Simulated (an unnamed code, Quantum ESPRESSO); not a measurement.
# Rh(100), 5 layers against a metal electrode, part 6 of 7

Aim: potential against charge for Rh(100), 5 layers facing a metal electrode, and the capacitance that follows.

Quantum ESPRESSO 7.5; plane-wave DFT, PBE, GBRV ultrasoft pseudopotentials; geometry by the unnamed code with PAW datasets.

So far. Step 11 (Ground state: constant Fermi level -5.0 eV): Gauss's law asks for a slope of 180.95 q/A = -0.023 eV/Å in the gap; the run gives -0.023.

**12. Self-consistent run: between two electrodes with a field of -0.004 Ry/bohr**

bc2 puts electrodes at both ends of the cell; esm_efield times the cell length sets the bias between them, and the slab stays neutral.

bc2.in

```
&control
  prefix = 'bc2'
  outdir = './out'
  pseudo_dir = './pseudo'
  calculation = 'scf'
  tprnfor = .true.
/
&system
  ibrav = 0
  nat = 5
  ntyp = 1
  ecutwfc = 40
  ecutrho = 200
  occupations = 'smearing'
  smearing = 'mv'
  degauss = 0.02
  assume_isolated = 'esm'
  esm_bc = 'bc2'
  esm_efield = -0.004
/
&electrons
  conv_thr = 1e-07
  mixing_beta = 0.4
  electron_maxstep = 120
  mixing_mode = 'local-TF'
/
ATOMIC_SPECIES
  Rh  102.9055  rh_pbe_v1.4.uspp.F.UPF
CELL_PARAMETERS angstrom
  2.68700576850000 0.00000000000000 0.00000000000000
  0.00000000000000 2.68700576850000 0.00000000000000
  0.00000000000000 0.00000000000000 22.60000000000000
ATOMIC_POSITIONS crystal
  Rh  0.000000000000 0.000000000000 -0.168172418575
  Rh  0.500000000000 0.500000000000 -0.084101622175
  Rh  0.000000000000 0.000000000000 -0.000030825675
  Rh  0.500000000000 0.500000000000 0.086375608922
  Rh  -0.000000000000 0.000000000000 0.168172418575
K_POINTS automatic
  10 10 1 0 0 0
```

Started as:

```sh
> OMP_NUM_THREADS=1 mpirun -n 4 pw.x -nk 4 -in bc2.in > bc2.out
```

Log:

```text
[banner, memory and clock lines left out]
Program PWSCF v.7.5 starts
[citation notice left out]

[...]
Message from routine setup:
[...]
bravais-lattice index     =            0
     lattice parameter (alat)  =       5.0777  a.u.
     unit-cell volume          =    1101.1392 (a.u.)^3
     number of atoms/cell      =            5
     number of atomic types    =            1
     number of electrons       =        75.00
     number of Kohn-Sham states=           46
     kinetic-energy cutoff     =      40.0000  Ry
     charge density cutoff     =     200.0000  Ry
     scf convergence threshold =      1.0E-07
     mixing beta               =       0.4000
     number of iterations used =            8  local-TF  mixing
     Exchange-correlation=  SLA  PW   PBX  PBC
                           (   1   4   3   4   0   0   0)

     Effective Screening Medium Method
     Boundary Conditions: Metal-Slab-Metal
     total charge in unit cell        =   0.0000
     field strength                   =  -0.0040 Ry/a.u.
     grid points for fit at edges     =        4

[...]
PseudoPot. # 1 for Rh read from file:
     ./pseudo/rh_pbe_v1.4.uspp.F.UPF
     Pseudo is Ultrasoft + core correction, Zval = 15.0
     Generated by new atomic code, or converted to UPF format
     Using radial grid of  969 points,  7 beta functions with:
                l(1) =   0
                l(2) =   0
                l(3) =   1
                l(4) =   1
                l(5) =   2
                l(6) =   2
                l(7) =   2
     Q(r) pseudized with  8 coefficients,  rinner =    1.200   1.200   1.200
                                                       1.200   1.200

     atomic species   valence    mass     pseudopotential
     Rh               15.00   102.90550     Rh( 1.00)

      8 Sym. Ops. (no inversion) found

[...]
number of k points=    21  Marzari-Vanderbilt smearing, width (Ry)=  0.0200
[...]
Dense  grid:    52725 G-vectors     FFT dimensions: (  24,  24, 200)

     Smooth grid:    37663 G-vectors     FFT dimensions: (  24,  24, 180)

     Initial potential from superposition of free atoms

     starting charge      72.4995, renormalised to      75.0000

     negative rho (up, down):  2.848E-01 0.000E+00
     Starting wfcs are   60 randomized atomic wfcs

     Self-consistent Calculation

     iteration #  1     ecut=    40.00 Ry     beta= 0.40
     Davidson diagonalization with overlap
     ethr =  1.00E-02,  avg # of iterations =  1.8

     negative rho (up, down):  2.915E-01 0.000E+00

     total energy              =    -855.78448341 Ry
     estimated scf accuracy    <       5.20199817 Ry

     iteration #  2     ecut=    40.00 Ry     beta= 0.40
[...]
negative rho (up, down):  2.984E-01 0.000E+00

[...]
total energy              =    -855.80088882 Ry
     estimated scf accuracy    <       1.13839023 Ry

     iteration #  3     ecut=    40.00 Ry     beta= 0.40
[...]
negative rho (up, down):  3.084E-01 0.000E+00

[...]
total energy              =    -855.61978552 Ry
     estimated scf accuracy    <       0.60618066 Ry

     iteration #  4     ecut=    40.00 Ry     beta= 0.40
[...]
negative rho (up, down):  3.094E-01 0.000E+00

[...]
total energy              =    -855.75223053 Ry
     estimated scf accuracy    <       0.06062478 Ry

     iteration #  5     ecut=    40.00 Ry     beta= 0.40
[...]
c_bands:  1 eigenvalues not converged
     c_bands:  1 eigenvalues not converged
[...]
negative rho (up, down):  3.075E-01 0.000E+00

[...]
total energy              =    -855.83001313 Ry
     estimated scf accuracy    <       0.03786430 Ry

     iteration #  6     ecut=    40.00 Ry     beta= 0.40
[...]
c_bands:  1 eigenvalues not converged
     c_bands:  2 eigenvalues not converged
[...]
negative rho (up, down):  3.069E-01 0.000E+00

[...]
total energy              =    -855.83750805 Ry
     estimated scf accuracy    <       0.01226254 Ry

[...]
iteration # 21     ecut=    40.00 Ry     beta= 0.40
[...]
negative rho (up, down):  2.919E-01 0.000E+00

[...]
total energy              =    -855.84539487 Ry
     estimated scf accuracy    <       0.00000258 Ry

     iteration # 22     ecut=    40.00 Ry     beta= 0.40
[...]
negative rho (up, down):  2.919E-01 0.000E+00

[...]
total energy              =    -855.84541341 Ry
     estimated scf accuracy    <       0.00001371 Ry

     iteration # 23     ecut=    40.00 Ry     beta= 0.40
[...]
negative rho (up, down):  2.919E-01 0.000E+00

[...]
total energy              =    -855.84542900 Ry
     estimated scf accuracy    <       0.00000036 Ry

     iteration # 24     ecut=    40.00 Ry     beta= 0.40
[...]
negative rho (up, down):  2.919E-01 0.000E+00

[...]
End of self-consistent calculation

          k = 0.0000 0.0000 0.0000 (  4653 PWs)   bands (ev):

   -53.2665 -53.0744 -52.8835 -52.8835 -52.8207 -52.8207 -52.8119 -52.7000
   -52.7000 -52.2695 -52.2602 -52.2602 -52.2191 -52.2008 -52.2008 -13.7370
   -12.5953 -12.2819 -11.9599 -11.5443 -11.4308 -11.3376 -10.5848  -9.7979
    -9.4350  -9.0394  -9.0394  -8.3302  -8.3302  -8.0552  -7.7656  -7.3995
    -7.2216  -7.2216  -7.0784  -6.7879  -6.7584  -6.2197  -6.1076  -6.1076
    -5.7506  -5.6453  -5.4689  -5.4689  -4.9158  -3.6571

          k = 0.0000 0.1000 0.0000 (  4681 PWs)   bands (ev):

   -53.2549 -53.0851 -52.9105 -52.8946 -52.8759 -52.8167 -52.7819 -52.7382
   -52.7004 -52.2964 -52.2649 -52.2582 -52.2375 -52.2149 -52.1984 -13.4850
   -12.3853 -12.1100 -11.7745 -11.4127 -11.2180 -11.1698 -10.4419  -9.7309
    -9.3071  -9.0996  -8.9801  -8.7691  -8.3762  -8.0605  -7.6634  -7.5593
    -7.5116  -7.3739  -7.1775  -6.6897  -6.6759  -6.5974  -6.4652  -5.9442
    -5.9016  -5.8396  -5.7365  -5.4247  -4.0995  -2.6894

[...]
the Fermi energy is    -6.2733 ev

!    total energy              =    -855.84543114 Ry
     estimated scf accuracy    <       0.00000009 Ry
     smearing contrib. (-TS)   =       0.00225612 Ry
     internal energy E=F+TS    =    -855.84768726 Ry

     The total energy is F=E-TS. E is the sum of the following terms:
     one-electron contribution =  -42400.25891547 Ry
     hartree contribution      =   21192.74129868 Ry
     xc contribution           =    -149.56252585 Ry
     ewald contribution        =   20501.23245538 Ry

     convergence has been achieved in  24 iterations

     negative rho (up, down):  2.919E-01 0.000E+00

     Forces acting on atoms (cartesian axes, Ry/au):

     atom    1 type  1   force =     0.00000000    0.00000000    0.01392089
     atom    2 type  1   force =     0.00000000    0.00000000   -0.02398246
     atom    3 type  1   force =     0.00000000    0.00000000    0.01019907
     atom    4 type  1   force =     0.00000000    0.00000000    0.00083103
     atom    5 type  1   force =     0.00000000    0.00000000   -0.00093106

     Total force =     0.029572     Total SCF correction =     0.002048

[...]
```

Read from the output:

| Property | Result |
| --- | --- |
| Fermi energy | -6.273 eV |
| slope of the potential below | 0.1961 eV/Å |
| vacuum line at the lower end of the cell, over the Fermi level | 3.950 eV |
| slope of the potential above | 0.1965 eV/Å |
| vacuum line at the upper end of the cell, over the Fermi level | 6.273 eV |

The potential energy, planar mean oscillates, so the rows of the table below give means over windows of 1.92 Å about each position, cut where the curve ends. Its maxima inside the range that stand out by 2 % of the span (Å: eV): -6.3: 4.84, -2.8: -3.07, -0.9: -3.44, 1.0: -2.73, 2.9: -3.93. Its minima: -3.8: -15.6, -1.9: -16.0, 0.0: -16.0, 1.9: -16.0, 3.8: -15.6.

Electrostatic potential energy of an electron; zero at the Fermi level. The potential energy, planar mean by z; means over each step:

```tsv
z (Å)	potential energy, planar mean (eV)
-10.34	4.14
-8.42	4.51
-6.50	4.77
-4.58	-4.45
-2.66	-9.81
-0.74	-10.0
1.18	-9.53
3.10	-10.2
5.02	0.105
6.94	5.38
8.86	5.79
10.78	6.12
```

The set field of -0.103 V/Å over 22.6 Å is a bias of 2.32 V; the two ends of the cell differ by 2.32 eV. The slope in the vacuum is 0.197 eV/Å in size, more than the set field, because the slab carries little of the drop.

**13. SCF with pw.x, with smearing = gaussian, degauss = 0.005 and K_POINTS = [13, 13, 1]**

A sensitivity test on the input.

q3.w0.in

```
&control
  prefix = 'q3.w0'
  outdir = './out'
  pseudo_dir = './pseudo'
  calculation = 'scf'
  tprnfor = .true.
/
&system
  ibrav = 0
  nat = 5
  ntyp = 1
  ecutwfc = 40
  ecutrho = 200
  occupations = 'smearing'
  smearing = 'gaussian'
  degauss = 0.005
  assume_isolated = 'esm'
  esm_bc = 'bc3'
  tot_charge = 0.0108
/
&electrons
  conv_thr = 1e-08
  mixing_beta = 0.4
  electron_maxstep = 120
  mixing_mode = 'local-TF'
/
ATOMIC_SPECIES
  Rh  102.9055  rh_pbe_v1.4.uspp.F.UPF
CELL_PARAMETERS angstrom
  2.68700576850000 0.00000000000000 0.00000000000000
  0.00000000000000 2.68700576850000 0.00000000000000
  0.00000000000000 0.00000000000000 22.60000000000000
ATOMIC_POSITIONS crystal
  Rh  0.000000000000 0.000000000000 -0.146048524770
  Rh  0.500000000000 0.500000000000 -0.061977728370
  Rh  0.000000000000 0.000000000000 0.022093068130
  Rh  0.500000000000 0.500000000000 0.108499502727
  Rh  -0.000000000000 0.000000000000 0.190296312380
K_POINTS automatic
  13 13 1 0 0 0
```

Started as:

```sh
> OMP_NUM_THREADS=1 mpirun -n 4 pw.x -nk 4 -in q3.w0.in > q3.w0.out
```

Log:

```text
[banner, memory and clock lines left out]
Program PWSCF v.7.5 starts
[citation notice left out]

[...]
Message from routine setup:
[...]
bravais-lattice index     =            0
     lattice parameter (alat)  =       5.0777  a.u.
     unit-cell volume          =    1101.1392 (a.u.)^3
     number of atoms/cell      =            5
     number of atomic types    =            1
     number of electrons       =        74.99
     number of Kohn-Sham states=           45
     kinetic-energy cutoff     =      40.0000  Ry
     charge density cutoff     =     200.0000  Ry
     scf convergence threshold =      1.0E-08
     mixing beta               =       0.4000
     number of iterations used =            8  local-TF  mixing
     Exchange-correlation=  SLA  PW   PBX  PBC
                           (   1   4   3   4   0   0   0)

     Effective Screening Medium Method
     Boundary Conditions: Vacuum-Slab-Metal
     total charge in unit cell        =   0.0108
     grid points for fit at edges     =        4

[...]
PseudoPot. # 1 for Rh read from file:
     ./pseudo/rh_pbe_v1.4.uspp.F.UPF
     Pseudo is Ultrasoft + core correction, Zval = 15.0
     Generated by new atomic code, or converted to UPF format
     Using radial grid of  969 points,  7 beta functions with:
                l(1) =   0
                l(2) =   0
                l(3) =   1
                l(4) =   1
                l(5) =   2
                l(6) =   2
                l(7) =   2
     Q(r) pseudized with  8 coefficients,  rinner =    1.200   1.200   1.200
                                                       1.200   1.200

     atomic species   valence    mass     pseudopotential
     Rh               15.00   102.90550     Rh( 1.00)

      8 Sym. Ops. (no inversion) found

[...]
number of k points=    28  Gaussian smearing, width (Ry)=  0.0050
[...]
Dense  grid:    52725 G-vectors     FFT dimensions: (  24,  24, 200)

     Smooth grid:    37663 G-vectors     FFT dimensions: (  24,  24, 180)

     Initial potential from superposition of free atoms

     starting charge      72.4995, renormalised to      74.9892

     negative rho (up, down):  2.850E-01 0.000E+00
     Starting wfcs are   60 randomized atomic wfcs

     Self-consistent Calculation

     iteration #  1     ecut=    40.00 Ry     beta= 0.40
     Davidson diagonalization with overlap
     ethr =  1.00E-02,  avg # of iterations =  1.5

     negative rho (up, down):  2.900E-01 0.000E+00

     total energy              =    -855.76671061 Ry
     estimated scf accuracy    <       6.34947917 Ry

     iteration #  2     ecut=    40.00 Ry     beta= 0.40
[...]
negative rho (up, down):  2.957E-01 0.000E+00

[...]
total energy              =    -855.80377817 Ry
     estimated scf accuracy    <       1.43802498 Ry

     iteration #  3     ecut=    40.00 Ry     beta= 0.40
[...]
negative rho (up, down):  3.068E-01 0.000E+00

[...]
total energy              =    -855.58494287 Ry
     estimated scf accuracy    <       0.71704529 Ry

     iteration #  4     ecut=    40.00 Ry     beta= 0.40
[...]
negative rho (up, down):  3.083E-01 0.000E+00

[...]
total energy              =    -855.73384819 Ry
     estimated scf accuracy    <       0.16724201 Ry

     iteration #  5     ecut=    40.00 Ry     beta= 0.40
[...]
negative rho (up, down):  3.070E-01 0.000E+00

[...]
total energy              =    -855.82323478 Ry
     estimated scf accuracy    <       0.07455764 Ry

     iteration #  6     ecut=    40.00 Ry     beta= 0.40
[...]
negative rho (up, down):  3.051E-01 0.000E+00

[...]
total energy              =    -855.82932743 Ry
     estimated scf accuracy    <       0.00898833 Ry

[...]
iteration # 24     ecut=    40.00 Ry     beta= 0.40
[...]
negative rho (up, down):  2.919E-01 0.000E+00

[...]
total energy              =    -855.84060137 Ry
     estimated scf accuracy    <       0.00000028 Ry

     iteration # 25     ecut=    40.00 Ry     beta= 0.40
[...]
negative rho (up, down):  2.919E-01 0.000E+00

[...]
total energy              =    -855.84059834 Ry
     estimated scf accuracy    <       0.00000003 Ry

     iteration # 26     ecut=    40.00 Ry     beta= 0.40
[...]
negative rho (up, down):  2.919E-01 0.000E+00

[...]
total energy              =    -855.84059239 Ry
     estimated scf accuracy    <       0.00000002 Ry

     iteration # 27     ecut=    40.00 Ry     beta= 0.40
[...]
negative rho (up, down):  2.919E-01 0.000E+00

[...]
End of self-consistent calculation

          k = 0.0000 0.0000 0.0000 (  4653 PWs)   bands (ev):

   -53.5836 -53.3858 -53.2006 -53.2006 -53.1366 -53.1366 -53.1305 -53.0178
   -53.0178 -52.5833 -52.5705 -52.5705 -52.5362 -52.5127 -52.5127 -14.0542
   -12.9109 -12.5995 -12.2792 -11.8580 -11.7484 -11.6522 -10.9020 -10.1134
    -9.7526  -9.3559  -9.3559  -8.6439  -8.6439  -8.3655  -8.0767  -7.7106
    -7.5381  -7.5381  -7.3940  -7.0794  -7.0727  -6.5338  -6.4209  -6.4209
    -6.0619  -5.9580  -5.7841  -5.7841  -5.1867

          k = 0.0000 0.0769 0.0000 (  4673 PWs)   bands (ev):

   -53.5767 -53.3921 -53.2166 -53.1960 -53.1894 -53.1343 -53.1041 -53.0411
   -53.0180 -52.5931 -52.5797 -52.5693 -52.5376 -52.5308 -52.5113 -13.9032
   -12.7820 -12.4916 -12.1734 -11.7669 -11.6333 -11.5411 -10.8277 -10.0740
    -9.6750  -9.3954  -9.3203  -8.9680  -8.6704  -8.2286  -8.0486  -7.8647
    -7.7284  -7.6924  -7.4504  -6.9881  -6.8410  -6.8330  -6.6786  -6.2166
    -6.1955  -6.1947  -6.0423  -5.7448  -4.6386

[...]
the Fermi energy is    -6.5583 ev

!    total energy              =    -855.84059441 Ry
     estimated scf accuracy    <          3.5E-09 Ry
     smearing contrib. (-TS)   =      -0.00095904 Ry
     internal energy E=F+TS    =    -855.83963536 Ry

     The total energy is F=E-TS. E is the sum of the following terms:
     one-electron contribution =  -95642.85981526 Ry
     hartree contribution      =   47813.16397809 Ry
     xc contribution           =    -149.56009783 Ry
     ewald contribution        =   47123.41629964 Ry

     convergence has been achieved in  27 iterations

     negative rho (up, down):  2.919E-01 0.000E+00

     Forces acting on atoms (cartesian axes, Ry/au):

     atom    1 type  1   force =     0.00000000    0.00000000    0.01307003
     atom    2 type  1   force =     0.00000000    0.00000000   -0.02459107
     atom    3 type  1   force =     0.00000000    0.00000000    0.01017934
     atom    4 type  1   force =     0.00000000    0.00000000    0.00158627
     atom    5 type  1   force =     0.00000000    0.00000000   -0.00019749

     Total force =     0.029694     Total SCF correction =     0.000377

[...]
```

Beside the run it was changed from:

```tsv
quantity	this run	unchanged run	difference
vacuum line at the upper end of the cell, over the Fermi level (eV)	6.558	6.573	-0.014
vacuum line at the lower end of the cell, over the Fermi level (eV)	5.079	5.091	-0.012
SCF iterations	27	29
```

This run starts from superposed atoms, the unchanged one from a saved density, so their iteration counts don't compare.

Levels move by up to 14 meV, which is small.

[end of part 6 of 7]

[Logs are printed without paths, hosts, clocks, repeated set-up lines and the standing remarks that a program may print on its own settings, such as how far it seeks lower states.]

[Hosts, paths, dates, database ids (printed as entryN), source tags and the programs' standing remarks are cut or masked in the printed files.]

[Maps of the electrostatic potential energy from the unnamed code leave out the sawtooth potential of an applied field or a dipole correction, so their vacuum need not be flat; planar profiles and work functions include it.]
